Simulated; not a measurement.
# Scatterers in a linear Li chain

Wanted: T(E), conductance and thermopower of the chain with each of a few defects.

Program: an electronic-structure code. Level of theory: DFT RPBE, plane waves, PAW; relaxation of a chain's period, in the first sound run; inputs show where later runs differ. Results are calculated unless marked as measured.

## Step 1: Starting point

The cell holds 1 atom: 1 Li. Cell: a = 7.500 Å, b = 7.500 Å, c = 2.381 Å, α = 90.0°, β = 90.0°, γ = 90.0°. Vacuum lies along a and b. The structure's axis is c.

## Step 2: Relaxation of atoms and period

Band widths follow the bond lengths, so the chain is relaxed first. The atoms and the third cell vector are free; the box across stays fixed as vacuum. Moments are seeded so that a magnetic state can form if it lies lower. A Fermi-Dirac smearing is set since the result may be a metal. The pressure printed is a third of the stress's trace over the whole box, vacuum included; only the stress along the axis is relaxed.

input.yaml

```yaml
crystal:
  lattice:
    - [7.5, 0.0, 0.0]
    - [0.0, 7.5, 0.0]
    - [0.0, 0.0, 2.3808]
  atoms:
    - { symbol: Li, position: [0.5, 0.5, 0.0], spin: 0.5 }
magnetization:
  spin_polarized: true
kpoints:
  mp_grid: { grid: [1, 1, 34] }
scf:
  occupations: { method: fermi_dirac, width: 0.05 }
hamiltonian:
  xc: rpbe
relax:
  cell: { fix: [a, b, alpha, beta, gamma] }
  max_steps: 60
```

Started as:

```bash
dft run input.yaml --threads 4 --pin off --max-ram 8192MiB --backend cpu --events-out ev --progress --plain --runs-dir out
```

Numbers of over 12 decimals in the logs are rounded to 6 here.

Log:

```text
Engine: dft, x86_64-unknown-linux-gnu
Pseudopotentials: kind: paw
Pseudopotential: Li, paw, valence charge 3, recommended cutoff 420 eV (normal), Li.paw
Functional definition: RPBE
  parameter kappa = 0.804
  parameter beta = 0.066725
  exchange = rpbe_x(kappa = kappa, mu = beta*pi^2/3)
  correlation = pbe_c(beta = beta)
Crystal: 1 atoms, lattice volume = 133.920 Å³
Basis set: ecut = 420 eV, 2599 PW (Γ), exchange–correlation on 108×108×32 points (8 copies of the dense FFT grid, shifted against one another)
Bands: 6, of which v1, the nominal top of the filled ones, is band 2 counted from 1 (1 counted from 0)
Symmetry: 16 space group operations
Space group: P4/mmm (ITA 123), of the structure as read, at distance tolerance 5.1e-5 Å
Magnetic group: BNS 123.339 (UNI 999), of the structure as read, at distance tolerance 5.1e-5 Å
k-points: 18 of 34
Non-local potential: Li, projectors of the file, l = 0: 3, l = 1: 2, l = 2: 1
PAW form: soft (Blöchl's): semilocal exchange-correlation on the pseudo side does not see the compensation charge
PAW one-centre angular grid: Li, 110 points (default); XC on 64 Gauss nodes
Initial density: superposition of atomic densities (neutral atoms: chi_scale 0, normalization atom)
Starting moments: Σ|m| = 0.5 μB on 1 of 1 site
Initial wavefunctions: pseudopotential atomic-orbital guess
Functional: x = rpbe, c = pbe(β = 0.066725)
iter 1 solved again at ethr=1.64e-3 eV; its pass at ethr=3.10e-3 eV (dr2=4.91e-2 eV) is discarded
SCF iter   1: F=—  HF=-204.107208 eV  |F-HF|=—  |Δ(HF+E_count)|=         —  Δρ=1.93e-2 (↑1.87e-2 ↓1.93e-2)  dr2=4.96e-2  dr2_m=4.40e-1  M=0.081 μB ∫|m|=0.082 μB  β_m=0.30  ethr=1.64e-3  ⟨swp⟩=1.0  Hψ=2282  notcnv=0
preconditioner: auto → LDOS  [metal: Δε(μ)=0.073 eV  Ē_g=4.775 eV  σ=0.050 eV  W_gap=0.35  n_scr=8 (ndim 8)  ℏωp=3.2 eV  f_vac=0.288  D(μ)=0.57/eV (n_scr^D=4)]
spin=Collinear: LDOS preconditioning applied to the charge; magnetization (m = ρ↑ − ρ↓) channel mixes plain (no charge-response kernel on spin).
SCF iter   2: F=—  HF=-204.201809 eV  |F-HF|=—  |Δ(HF+E_count)|=   9.46e-2  Δρ=1.37e-2 (↑1.32e-2 ↓1.37e-2)  dr2=3.25e-2  dr2_m=2.20e-1  M=0.064 μB ∫|m|=0.065 μB  β_m=0.30  ethr=1.64e-3  ⟨swp⟩=2.0  Hψ=300  notcnv=0
SCF iter   3: F=—  HF=-204.245886 eV  |F-HF|=—  |Δ(HF+E_count)|=   4.41e-2  Δρ=9.54e-3 (↑9.54e-3 ↓9.44e-3)  dr2=7.14e-4  dr2_m=1.10e-1  M=0.049 μB ∫|m|=0.050 μB  β_m=0.30  ethr=1.08e-3  ⟨swp⟩=2.4  Hψ=408  notcnv=0
SCF iter   4: F=—  HF=-204.272403 eV  |F-HF|=—  |Δ(HF+E_count)|=   2.65e-2  Δρ=6.75e-3 (↑6.75e-3 ↓6.71e-3)  dr2=4.20e-4  dr2_m=5.54e-2  M=0.038 μB ∫|m|=0.039 μB  β_m=0.30  ethr=2.38e-5  ⟨swp⟩=2.0  Hψ=432  notcnv=0
SCF iter   5: F=—  HF=-204.287384 eV  |F-HF|=—  |Δ(HF+E_count)|=   1.50e-2  Δρ=4.79e-3 (↑4.74e-3 ↓4.79e-3)  dr2=1.99e-5  dr2_m=2.79e-2  M=0.028 μB ∫|m|=0.029 μB  β_m=0.30  ethr=1.40e-5  ⟨swp⟩=2.9  Hψ=448  notcnv=0
SCF iter   6: F=—  HF=-204.294297 eV  |F-HF|=—  |Δ(HF+E_count)|=   6.91e-3  Δρ=3.40e-3 (↑3.37e-3 ↓3.40e-3)  dr2=3.61e-6  dr2_m=1.40e-2  M=0.022 μB ∫|m|=0.023 μB  β_m=0.30  ethr=6.65e-7  ⟨swp⟩=2.0  Hψ=420  notcnv=0
SCF iter   7: F=—  HF=-204.297851 eV  |F-HF|=—  |Δ(HF+E_count)|=   3.55e-3  Δρ=2.40e-3 (↑2.40e-3 ↓2.40e-3)  dr2=4.36e-7  dr2_m=7.08e-3  M=0.017 μB ∫|m|=0.018 μB  β_m=0.30  ethr=1.20e-7  ⟨swp⟩=2.0  Hψ=384  notcnv=0
Mixer restart at iter 7: flushing history
spin-set hold released at iteration 7 (site moments contracting): the magnetisation degrees of freedom join the quasi-Newton model from the next iteration; the mixer history was flushed
SCF iter   8: F=—  HF=-204.299706 eV  |F-HF|=—  |Δ(HF+E_count)|=   1.86e-3  Δρ=1.71e-3 (↑1.71e-3 ↓1.71e-3)  dr2=1.72e-7  dr2_m=3.58e-3  M=0.014 μB ∫|m|=0.014 μB  β_m=0.65  ethr=1.45e-8  ⟨swp⟩=2.0  Hψ=274  notcnv=0
SCF iter   9: F=—  HF=-204.301820 eV  |F-HF|=—  |Δ(HF+E_count)|=   2.11e-3  Δρ=5.34e-5 (↑5.34e-5 ↓5.21e-5)  dr2=1.67e-8  dr2_m=3.42e-6  M=0.003 μB ∫|m|=0.003 μB  β_m=0.82  ethr=5.74e-9  ⟨swp⟩=3.0  Hψ=391  notcnv=0
SCF iter  10: F=—  HF=-204.301857 eV  |F-HF|=—  |Δ(HF+E_count)|=   3.66e-5  Δρ=2.58e-5 (↑2.58e-5 ↓2.45e-5)  dr2=1.31e-8  dr2_m=7.77e-7  M=0.001 μB ∫|m|=0.002 μB  β_m=0.91  ethr=5.55e-10  ⟨swp⟩=4.4  Hψ=499  notcnv=0
SCF iter  11: F=—  HF=-204.301864 eV  |F-HF|=—  |Δ(HF+E_count)|=   7.55e-6  Δρ=4.35e-6 (↑4.35e-6 ↓4.21e-6)  dr2=1.97e-10  dr2_m=2.24e-8  M=0.000 μB ∫|m|=0.000 μB  β_m=0.96  ethr=4.37e-10  ⟨swp⟩=4.2  Hψ=497  notcnv=0
SCF iter  12: F=—  HF=-204.301864 eV  |F-HF|=—  |Δ(HF+E_count)|=   2.24e-7  Δρ=1.86e-7 (↑1.86e-7 ↓1.80e-7)  dr2=9.89e-12  dr2_m=3.95e-11  M=0.000 μB ∫|m|=0.000 μB  β_m=0.97  ethr=6.56e-12  ⟨swp⟩=3.7  Hψ=462  notcnv=0
SCF iter  13: F=-204.301864 eV  HF=-204.301864 eV  |F-HF|=2.63e-11  |Δ(HF+E_count)|=  6.36e-10  Δρ=4.08e-8 (↑3.98e-8 ↓4.08e-8)  dr2=5.41e-13  dr2_m=1.90e-12  M=-0.000 μB ∫|m|=0.000 μB  ethr=1.00e-12  ⟨swp⟩=2.5  Hψ=398  notcnv=0
WARN: the starting moments were not kept: the SCF closed with an absolute magnetisation of 1.9e-6 μB, where they sum to 0.5 μB in size (1 site). That is at most 0.1 of that sum. Measured as dr2_m measures the in/out step, that magnetisation stands 3.4e-13 eV from none, at or under the dr2_threshold of 1.0e-7 eV: it is no larger than a step whose dr2_m would equal this threshold. The system may hold no moment; this SC [...]
SCF 1 converged in 13 iterations: F = -204.301864 eV  dr2 = 5.41e-13
  greatest PAW one-centre occupation: 1.000 electrons in one spin orbital (limit 2), on the Li atom at site 0 (counted from 0), in its partial waves of l = 0
relax step   1: F+E_penalty+E_count = -204.30186447 eV  Δ(F+E_penalty+E_count) = +0.000e0 eV  max|allowed force component| = 0.000e0 eV/Å  Δτ_max = 0.0000 Å  P = +0.686 GPa  Ω = 133.920 Å³  fix = [a, b, alpha, beta, gamma]  reactions: a -0.306, b -0.306 GPa  (13 SCF iters, dr2 threshold 1.00e-7 eV, accepted)
Crystal: 1 atoms, lattice volume = 140.449 Å³
Basis set: ecut = 420 eV, 2745 PW (Γ), exchange–correlation on 108×108×32 points (8 copies of the dense FFT grid, shifted against one another)
Initial density: handed on by an earlier stage of this run
Starting moments: Σ|m| = 0.5 μB on 1 of 1 site; this step starts from the density that it was given
Initial wavefunctions: those handed on with the density
iter 1 solved again at ethr=1.24e-5 eV; its pass at ethr=3.10e-3 eV (dr2=3.73e-4 eV) is discarded
SCF iter   1: F=—  HF=-204.392956 eV  |F-HF|=—  |Δ(HF+E_count)|=         —  Δρ=8.23e-4 (↑7.82e-4 ↓8.23e-4)  dr2=3.72e-4  dr2_m=8.06e-4  M=-0.005 μB ∫|m|=0.006 μB  β_m=0.30  ethr=1.24e-5  ⟨swp⟩=1.1  Hψ=2219  notcnv=0
[...]
relax step   7: F+E_penalty+E_count = -204.54868717 eV  Δ(F+E_penalty+E_count) = -1.566e-3 eV  max|allowed force component| = 0.000e0 eV/Å  Δτ_max = 0.0000 Å  P = -0.179 GPa  Ω = 169.831 Å³  energy of the carried Pulay correction = -3.794e-5 eV  fix = [a, b, alpha, beta, gamma]  reactions: a -0.280, b -0.280 GPa  (7 SCF iters, dr2 threshold 5.52e-8 eV, accepted)
[...]
relax step   8: F+E_penalty+E_count = -204.54872690 eV  Δ(F+E_penalty+E_count) = -3.973e-5 eV  max|allowed force component| = 0.000e0 eV/Å  Δτ_max = 0.0000 Å  P = -0.187 GPa  Ω = 170.371 Å³  energy of the carried Pulay correction = -3.848e-5 eV  fix = [a, b, alpha, beta, gamma]  reactions: a -0.280, b -0.280 GPa  (7 SCF iters, accepted)
Basis set: ecut = 420 eV, 3339 PW (Γ), exchange–correlation on 108×108×48 points (8 copies of the dense FFT grid, shifted against one another)
Initial wavefunctions: pseudopotential atomic-orbital guess (no wavefunctions were taken with the density)
iter 1 solved again at ethr=6.82e-6 eV; its pass at ethr=3.10e-3 eV (dr2=2.05e-4 eV) is discarded
SCF iter   1: F=—  HF=-204.545352 eV  |F-HF|=—  |Δ(HF+E_count)|=         —  Δρ=1.49e-4 (↑1.49e-4 ↓1.49e-4)  dr2=1.86e-4  dr2_m=1.08e-12  M=-0.000 μB ∫|m|=0.000 μB  β_m=0.30  ethr=6.82e-6  ⟨swp⟩=1.6  Hψ=2288  notcnv=0
preconditioner: auto → none  [insulator: Δε(μ)=0.170 eV  Ē_g=3.894 eV  σ=0.050 eV  W_gap=0.69  n_scr=8 (ndim 8)  ℏωp=2.8 eV  f_vac=0.311  D(μ)=0.64/eV (n_scr^D=0)  ε∞_Penn≈1.5]
SCF iter   2: F=—  HF=-204.547213 eV  |F-HF|=—  |Δ(HF+E_count)|=   1.86e-3  Δρ=9.86e-5 (↑9.86e-5 ↓9.86e-5)  dr2=1.15e-5  dr2_m=8.33e-13  M=-0.000 μB ∫|m|=0.000 μB  β_m=0.35  ethr=6.20e-6  ⟨swp⟩=2.0  Hψ=364  notcnv=0
SCF iter   3: F=—  HF=-204.549345 eV  |F-HF|=—  |Δ(HF+E_count)|=   2.13e-3  Δρ=5.79e-5 (↑5.79e-5 ↓5.79e-5)  dr2=1.22e-5  dr2_m=5.33e-13  M=-0.000 μB ∫|m|=0.000 μB  β_m=0.67  ethr=3.84e-7  ⟨swp⟩=3.3  Hψ=436  notcnv=0
SCF iter   4: F=—  HF=-204.550783 eV  |F-HF|=—  |Δ(HF+E_count)|=   1.44e-3  Δρ=2.48e-5 (↑2.48e-5 ↓2.48e-5)  dr2=1.50e-5  dr2_m=2.23e-13  M=-0.000 μB ∫|m|=0.000 μB  β_m=0.84  ethr=3.84e-7  ⟨swp⟩=3.1  Hψ=418  notcnv=0
SCF iter   5: F=—  HF=-204.551098 eV  |F-HF|=—  |Δ(HF+E_count)|=   3.15e-4  Δρ=5.54e-6 (↑5.54e-6 ↓5.53e-6)  dr2=6.23e-7  dr2_m=3.67e-14  M=-0.000 μB ∫|m|=0.000 μB  β_m=0.79  ethr=3.84e-7  ⟨swp⟩=2.1  Hψ=362  notcnv=0
SCF iter   6: F=—  HF=-204.551110 eV  |F-HF|=—  |Δ(HF+E_count)|=   1.19e-5  Δρ=1.44e-6 (↑1.44e-6 ↓1.43e-6)  dr2=6.05e-8  dr2_m=2.03e-14  M=-0.000 μB ∫|m|=0.000 μB  β_m=0.89  ethr=2.08e-8  ⟨swp⟩=2.1  Hψ=316  notcnv=0
SCF iter   7: F=—  HF=-204.551110 eV  |F-HF|=—  |Δ(HF+E_count)|=   7.23e-8  Δρ=4.81e-7 (↑4.81e-7 ↓4.79e-7)  dr2=1.65e-8  dr2_m=2.26e-15  M=-0.000 μB ∫|m|=0.000 μB  β_m=0.95  ethr=2.02e-9  ⟨swp⟩=1.9  Hψ=250  notcnv=0
SCF iter   8: F=—  HF=-204.551110 eV  |F-HF|=—  |Δ(HF+E_count)|=   2.73e-8  Δρ=1.04e-7 (↑1.04e-7 ↓1.03e-7)  dr2=4.89e-10  dr2_m=6.00e-16  M=-0.000 μB ∫|m|=0.000 μB  β_m=0.97  ethr=5.49e-10  ⟨swp⟩=1.7  Hψ=240  notcnv=0
SCF iter   9: F=—  HF=-204.551128 eV  |F-HF|=—  |Δ(HF+E_count)|=   1.79e-5  Δρ=2.86e-7 (↑2.86e-7 ↓2.86e-7)  dr2=4.53e-10  dr2_m=1.06e-16  M=-0.000 μB ∫|m|=0.000 μB  β_m=0.99  ethr=1.63e-11  ⟨swp⟩=2.9  Hψ=400  notcnv=0
SCF iter  10: F=—  HF=-204.551128 eV  |F-HF|=—  |Δ(HF+E_count)|=   1.78e-8  Δρ=2.73e-7 (↑2.73e-7 ↓2.73e-7)  dr2=4.84e-10  dr2_m=4.51e-17  M=-0.000 μB ∫|m|=0.000 μB  β_m=0.99  ethr=1.51e-11  ⟨swp⟩=1.6  Hψ=238  notcnv=0
SCF iter  11: F=—  HF=-204.551128 eV  |F-HF|=—  |Δ(HF+E_count)|=   1.43e-8  Δρ=2.50e-7 (↑2.50e-7 ↓2.50e-7)  dr2=3.50e-10  dr2_m=2.70e-17  M=-0.000 μB ∫|m|=0.000 μB  β_m=1.00  ethr=1.51e-11  ⟨swp⟩=1.7  Hψ=240  notcnv=0
SCF iter  12: F=—  HF=-204.551128 eV  |F-HF|=—  |Δ(HF+E_count)|=   5.94e-8  Δρ=1.63e-7 (↑1.63e-7 ↓1.63e-7)  dr2=1.43e-10  dr2_m=1.15e-18  M=0.000 μB ∫|m|=0.000 μB  β_m=1.00  ethr=1.17e-11  ⟨swp⟩=1.9  Hψ=250  notcnv=0
SCF iter  13: F=—  HF=-204.551128 eV  |F-HF|=—  |Δ(HF+E_count)|=   2.39e-8  Δρ=1.13e-7 (↑1.13e-7 ↓1.13e-7)  dr2=7.32e-11  dr2_m=1.88e-18  M=0.000 μB ∫|m|=0.000 μB  β_m=1.00  ethr=4.75e-12  ⟨swp⟩=1.9  Hψ=250  notcnv=0
SCF iter  14: F=-204.551128 eV  HF=-204.551128 eV  |F-HF|=8.10e-11  |Δ(HF+E_count)|=   2.17e-8  Δρ=7.89e-9 (↑7.89e-9 ↓7.86e-9)  dr2=3.36e-13  dr2_m=4.10e-18  M=0.000 μB ∫|m|=0.000 μB  ethr=1.00e-12  ⟨swp⟩=2.8  Hψ=716  notcnv=0
the starting moments were not kept: the SCF closed with an absolute magnetisation of 6.8e-9 μB, where they sum to 0.5 μB in size (1 site). That is at most 0.1 of that sum. Measured as dr2_m measures the in/out step, that magnetisation stands 3.4e-18 eV from none, at or under the dr2_threshold of 1.0e-11 eV: it is no larger than a step whose dr2_m would equal this threshold.
SCF 9 converged in 14 iterations: F = -204.551128 eV  dr2 = 3.36e-13
relax step   9: F+E_penalty+E_count = -204.55112817 eV  Δ(F+E_penalty+E_count) = -2.401e-3 eV  max|allowed force component| = 0.000e0 eV/Å  Δτ_max = 0.0000 Å  P = -0.169 GPa  Ω = 170.371 Å³  fix = [a, b, alpha, beta, gamma]  reactions: a -0.276, b -0.276 GPa  stress off target by 4.58e-2 GPa on what of the cell is left free  SCF on the basis re-selected at this cell (its energy is not comparable with the rows above)  (14 SCF iters)
basis re-selected at this cell: Δ(F+E_penalty+E_count) = -2.401e-3 eV, ΔP = +0.018 GPa vs the last step (what re-selecting the basis moved, of the pressure what is left beyond the Pulay correction that the steps carried, after the strain that the cell walked since its last selection, with what the two solves' SCF thresholds leave and, on support functions, any second-order correction that the steps lacked; it is no measure of the basis error at this ecutwfc). The dense FFT grid was sized anew with the basis: this SCF ran on 54×54×24 points, the steps before it on 54×54×16, so part of this shift can come from that change (see relax.cell in the input reference). [rest of the remark cut]
SCF converged after 14 iterations
Magnetization: 0.0000 μB (1.5000 up, 1.5000 down)
Absolute magnetization: 0.0000 μB (∫|ρ↑−ρ↓|, with the PAW one-centre terms)
Spin contamination: 0.0000 ħ² per cell (⟨S²⟩ above its minimum at these occupations)
Per-site moments (μB) at R_I (Å): [(2.223771148898153e-9, 1.249386)]
Free energy (F): -204.551128 eV
Harris-Foulkes:  -204.551128 eV  (|F-HF|=8.10e-11)
Internal energy: -204.545576 eV  (E = F + TS)
E sigma→0 (E₀):  -204.548352 eV
Entropy (-TS):   -0.005552 eV (-5.552 meV/atom)
Fermi energy:    -2.755965 eV
--- Per-component energies (eV) ---
  E_band       = -105.005012
  E_kinetic    = 19.508543
  E_local      = -208.926734  (includes V_loc(G=0)·N_el)
  E_nonlocal   = -33.336361
  E_hartree    = 70.738903
  E_xc         = -8.753242
  E_vxc        = -11.076659  (∫ρ·V_xc dr)
  E_paw        = -21.538403  (= ΣΔE_a)
  E_vpaw       = -12.651621  (= ΣTr[D̂ρ^β])
  E_aug_tail   = 0.000012  (compensation charges beyond the density's cutoff)
  E_ewald      = -22.238293
  E_smearing   = -0.005552  (= −TS)
  E_closure    = 0.000000  (closes the sum)
  Σ components = -204.551128   (vs F -204.551128, Δ=0.00e0)
--- Forces (eV/Å), atoms counted from 1 ---
  atom   1  Li     0.00000000     0.00000000     0.00000000
  max |Σ_I F_I| component: 1.10e-29 eV/Å
--- Stress (GPa, compression-positive) ---
       -0.275812       0.000000       0.000000
        0.000000      -0.275812       0.000000
        0.000000       0.000000       0.045826
  P = ⅓ Tr σ = -0.1686 GPa (-1.686 kbar)
--- Relaxed structure (8 steps of the walk, 8 accepted, 1 SCFs on fresh bases) ---
  F+E_penalty+E_count = -204.55112817 eV   max|allowed force component| = 0.000e0 eV/Å   (the final SCF, on the basis selected at the relaxed cell)
  cell:  # Å, volume = 170.3709 Å³
    - [7.5, 0.0, 0.0]
    - [0.0, 7.5, 0.0]
    - [0.0, 0.0, 3.028816]
  atoms:
    - { symbol: Li, position: [0.5, 0.5, 0.0] }
```

It took 5.3 s on 4 threads of AMD EPYC 9R14 (Zen 4), shared host; peak memory 0.44 GiB.

The steps of the relaxation:

```
step  energy less that of the first step (eV)  largest force component (eV/Å)  pressure (GPa)  volume (Å³)
   1                                   0.0000                          0.0000            0.69       133.92
   2                                  -0.0933                          0.0000            0.45       140.45
   3                                  -0.1599                          0.0000            0.25       146.98
   4                                  -0.2046                          0.0000            0.10       153.48
   5                                  -0.2325                          0.0000           -0.03       160.18
   6                                  -0.2453                          0.0000           -0.14       166.87
   7                                  -0.2468                          0.0000           -0.18       169.83
   8                                  -0.2469                          0.0000           -0.19       170.37
  9*                                  -0.2493                          0.0000           -0.17       170.37
```

Relaxation steps marked * repeat the geometry before them on a plane-wave basis chosen anew for their cell, so energy and pressure can jump there.

```
cell as run  before  after   change
      c (Å)   2.381  3.029  +27.2 %
```

The relaxed structure:

```xyz
1
Lattice="7.5000 0.0000 0.0000 0.0000 7.5000 0.0000 0.0000 0.0000 3.0288" Properties=species:S:1:pos:R:3
Li    3.7500    3.7500    0.0000
```

Numbers from this step:

| Quantity | Value |
| --- | --- |
| energy at zero smearing | -204.5484 eV |
| cell length along the wire | 3.029 Å |

The cell's length comes to 3.029 Å with no moment. That is +27 % against the start, more than a small adjustment.

The cell grew by 27.2 % in its periodic edges.

(Continued in part 2 of 5.)

[Logs are printed without paths, hosts, clocks, repeated set-up lines and the standing remarks that a program may print on its own settings, such as how far it seeks lower states.]

[Hosts, paths, dates, database ids (printed as entryN), source tags and the programs' standing remarks are cut or masked in the printed files.]
